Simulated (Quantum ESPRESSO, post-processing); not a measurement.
# ZrO2, fluorite type, strained in the (001) plane: a series in biaxial strain in the plane, part 2 of 2

What law, if any, do the results for ZrO2, fluorite type, strained in the (001) plane follow against biaxial strain in the plane?

Quantum ESPRESSO 7.5; plane-wave DFT, PBE, GBRV ultrasoft pseudopotentials.

So far. Step 9 (Relaxing cell and ions, 3 %):  The last row is no step: it is a fresh SCF in the final cell with a new plane-wave basis, +1 meV from the row before.

### Step 12. Variable-cell relaxation, 4 %

m8.relax.in

```
&control
  prefix = 'm8.relax'
  outdir = './out'
  pseudo_dir = './pseudo'
  nstep = 40
  forc_conv_thr = 0.001
  calculation = 'vc-relax'
/
&system
  ibrav = 0
  nat = 6
  ntyp = 2
  ecutwfc = 50
  ecutrho = 250
  occupations = 'fixed'
/
&electrons
  conv_thr = 1e-10
  mixing_beta = 0.6
  electron_maxstep = 120
/
&ions
/
&cell
  cell_dofree = 'z'
  press_conv_thr = 0.3
/
ATOMIC_SPECIES
  Zr  91.2240  zr_pbe_v1.uspp.F.UPF
  O   15.9990  o_pbe_v1.2.uspp.F.UPF
CELL_PARAMETERS angstrom
  3.76168375336000 0.00000000000000 0.00000000000000
  0.00000000000000 3.76168375336000 0.00000000000000
  0.00000000000000 0.00000000000000 5.11520831100000
ATOMIC_POSITIONS crystal
  Zr  0.000000000000 0.000000000000 0.000000000000
  O   0.500000000000 0.000000000000 0.250000000000
  O   0.000000000000 0.500000000000 0.250000000000
  Zr  0.500000000000 0.500000000000 0.500000000000
  O   0.500000000000 0.000000000000 0.750000000000
  O   0.000000000000 0.500000000000 0.750000000000
K_POINTS automatic
  6 6 6 0 0 0
```

Started as:

```console
> OMP_NUM_THREADS=1 mpirun -n 4 pw.x -nk 4 -in m8.relax.in > m8.relax.out
```

Run time: 43 s. Hardware: 4 MPI ranks of AMD EPYC 9R14 (Zen 4), shared host; peak memory 0.43 GiB; 2.8 min of CPU time.

Step by step:

```csv
step,energy less that of the first step (eV),largest force (eV/Å),volume (Å³)
1,0.0000,0.0000,72.38
2,-0.0151,0.0000,71.69
3,-0.0159,0.0000,71.48
4,-0.0159,0.0000,71.48
5,-0.0146,0.0000,71.48
```

```csv
"conventional cell, symmetrised",before,after,change
a (Å),3.762,3.762,-0.0 %
b (Å),3.762,3.762,-0.0 %
c (Å),5.115,5.052,-1.2 %
volume (Å³/atom),12.06,11.91,-1.2 %
```

The relaxed structure:

```xyz
6
Lattice="3.7617 0.0000 0.0000 0.0000 3.7617 0.0000 0.0000 0.0000 5.0517" Properties=species:S:1:pos:R:3 pbc="T T T"
Zr    0.0000    0.0000    0.0000
O     1.8808    0.0000    1.2629
O     0.0000    1.8808    1.2629
Zr    1.8808    1.8808    2.5258
O     1.8808    0.0000    3.7888
O     0.0000    1.8808    3.7888
```

 The last row is no step: it is a fresh SCF in the final cell with a new plane-wave basis, +1 meV from the row before.

Numbers from this step:

* free energy: -4467.8340 eV
* valence top, on the run's zero: 11.35 eV

### Step 13. Ground state, 4 %

m8.scf.in

```
&control
  prefix = 'm8.scf'
  outdir = './out'
  pseudo_dir = './pseudo'
  calculation = 'scf'
  tprnfor = .true.
/
&system
  ibrav = 0
  nat = 6
  ntyp = 2
  ecutwfc = 40
  ecutrho = 200
  occupations = 'fixed'
  nbnd = 28
/
&electrons
  conv_thr = 1e-09
  mixing_beta = 0.6
  electron_maxstep = 120
/
ATOMIC_SPECIES
  Zr  91.2240  zr_pbe_v1.uspp.F.UPF
  O   15.9990  o_pbe_v1.2.uspp.F.UPF
CELL_PARAMETERS angstrom
  3.76168375300000 0.00000000000000 0.00000000000000
  0.00000000000000 3.76168375300000 0.00000000000000
  0.00000000000000 0.00000000000000 5.05168272000000
ATOMIC_POSITIONS crystal
  Zr  0.000000000000 0.000000000000 0.000000000000
  O   0.500000000000 0.000000000000 0.250000000100
  O   0.000000000000 0.500000000000 0.250000000100
  Zr  0.500000000000 0.500000000000 0.500000000000
  O   0.500000000000 0.000000000000 0.749999999900
  O   0.000000000000 0.500000000000 0.749999999900
K_POINTS automatic
  6 6 6 0 0 0
```

Started as:

```console
> OMP_NUM_THREADS=1 mpirun -n 4 pw.x -nk 4 -in m8.scf.in > m8.scf.out
```

Wall time 7.5 s (4 MPI ranks); peak memory 0.36 GiB; 29 s of CPU time.

Numbers from this step:

| Item | Value |
| --- | --- |
| free energy | -4467.8154 eV |
| conduction bottom, on the run's zero | 13.90 eV |
| gap by band count | 2.554 eV |

### Step 14. Complex bands with pwcond.x, 4 %

m8.cbs.in

```
&inputcond
  outdir = './out'
  prefixl = 'm8.scf'
  band_file = 'm8.cbs'
  ikind = 0
  ewind = 4.0
  epsproj = 1e-05
  nz1 = 7
  energy0 = 5.55
  denergy = -0.15
/
3
  0.00000000 0.00000000 1.00000000
  0.50000000 0.00000000 1.00000000
  0.50000000 0.50000000 1.00000000
45
```

Started as:

```console
> OMP_NUM_THREADS=1 mpirun -n 4 pwcond.x -in m8.cbs.in > m8.cbs.out
```

It took 82 s on 4 MPI ranks; peak memory 0.32 GiB.

K across = (0, 0) in the cell's reciprocal vectors; values within 0.0025 1/Å of each other count once, columns are sorted by size at each energy, a dash where no further value was kept. Table of Im kz of the slowest decaying states by energy, zero at the highest filled level of the SCF mesh:

```csv
energy (eV),decay 1 (Å⁻¹),decay 2 (Å⁻¹),decay 3 (Å⁻¹)
-1.05,0.934,0.996,1.22
-0.90,0.269,0.922,0.982
-0.75,0.371,0.909,0.968
-0.45,0.48,0.883,0.938
-0.30,0.092,0.517,0.87
-0.15,0.131,0.547,0.856
0.00,0.014,0.159,0.572
0.15,0.104,0.181,0.594
0.45,0.175,0.215,0.629
0.60,0.198,0.228,0.644
0.75,0.218,0.238,0.657
0.90,0.235,0.248,0.668
1.05,0.25,0.255,0.678
1.20,0.261,0.687,0.705
1.50,0.268,0.282,0.662
1.65,0.268,0.291,0.638
1.80,0.267,0.297,0.611
1.95,0.264,0.303,0.551
2.10,0.257,0.308,0.482
2.40,0.23,0.286,0.314
2.55,0.048,0.205,0.316
2.70,0.164,0.317,0.395
2.85,0.079,0.316,0.333
3.00,0.247,0.315,0.467
3.30,0.309,0.427,0.724
3.45,0.304,0.411,0.721
3.60,0.045,0.298,0.397
3.75,0.197,0.29,0.383
3.90,0.262,0.281,0.37
4.05,0.187,0.27,0.305
4.35,0.242,0.33,0.356
4.50,0.223,0.316,0.381
4.65,0.2,0.3,0.397
4.80,0.17,0.282,0.409
4.95,0.13,0.261,0.419
5.25,0.209,0.434,0.566
5.40,0.173,0.439,0.586
5.55,0.121,0.442,0.582
```

### Step 15. The series side by side

The series in one table, energies over the lowest:

```csv
biaxial strain in the plane,energy (eV),gap on the mesh (eV),peak of the slowest decay at Γ (1/Å),energy of that peak over the valence top (eV),"peak of the slowest decay at (1/2, 0) (1/Å)","peak of the slowest decay at (1/2, 1/2) (1/Å)"
-4 %,0.4285,2.876,0.266,1.05,-,-
-3 %,0.2379,3.027,0.268,1.2,0.46,0.524
-2 %,0.1050,3.151,0.269,1.35,0.464,-
-1 %,0.0267,3.25,0.27,1.5,0.469,0.535
0 %,0.0000,3.325,0.271,1.65,0.474,0.539
1 %,0.0219,3.124,0.271,1.65,0.477,0.541
2 %,0.0897,2.929,0.27,1.65,0.481,0.542
3 %,0.2007,2.738,0.27,1.65,0.48,0.542
4 %,0.3524,2.554,0.268,1.5,0.481,0.542
```

### Step 16. By hand

Within ±2 % E = 243.4 eV × ε². With E = V M ε² for equal strain along both axes, M = 243.4/66.92 Å³ × 160.2 = 583 GPa.

### Step 17. Summary of results

| Item | Value |
| --- | --- |
| gap on the mesh, at -4 % and at 4 % | 2.88, 2.55 eV |
| peak of the slowest decay at Γ, at -4 % and at 4 % | 0.27, 0.27 1/Å |
| energy of that peak over the valence top, at -4 % and at 4 % | 1.05, 1.50 eV |
| peak of the slowest decay at (1/2, 0), at -3 % and at 4 % | 0.46, 0.48 1/Å |
| biaxial modulus, with c free | 583 GPa |

**Reading.** The series holds 9 members (PBE, GBRV ultrasoft). From -4 % to 4 % the gap on the mesh goes from 2.88 to 2.55 eV by way of 3.32 at 0 %. Strain of either sign splits the degenerate band edges, which is one way to get a peak at zero. From -4 % to 4 % the peak of the slowest decay at Γ goes from 0.27 to 0.27 1/Å by way of 0.27 at 0 %. From -4 % to 4 % the energy of that peak over the valence top goes from 1.05 to 1.50 eV by way of 1.65 at 0 %. From -3 % to 4 % the peak of the slowest decay at (1/2, 0) goes from 0.46 to 0.48 1/Å, not quite steadily. Atoms keep their symmetric sites, so polar or tilted distortions are left out; semilocal gaps and decay constants are too small; no spin-orbit coupling; three points across.

[Logs are printed without paths, hosts, clocks, repeated set-up lines and the standing remarks that a program may print on its own settings, such as how far it seeks lower states.]

[Hosts, paths, dates, database ids (printed as entryN), source tags and the programs' standing remarks are cut or masked in the printed files.]

[Maps of the electrostatic potential energy from the unnamed code leave out the sawtooth potential of an applied field or a dipole correction, so their vacuum need not be flat; planar profiles and work functions include it.]
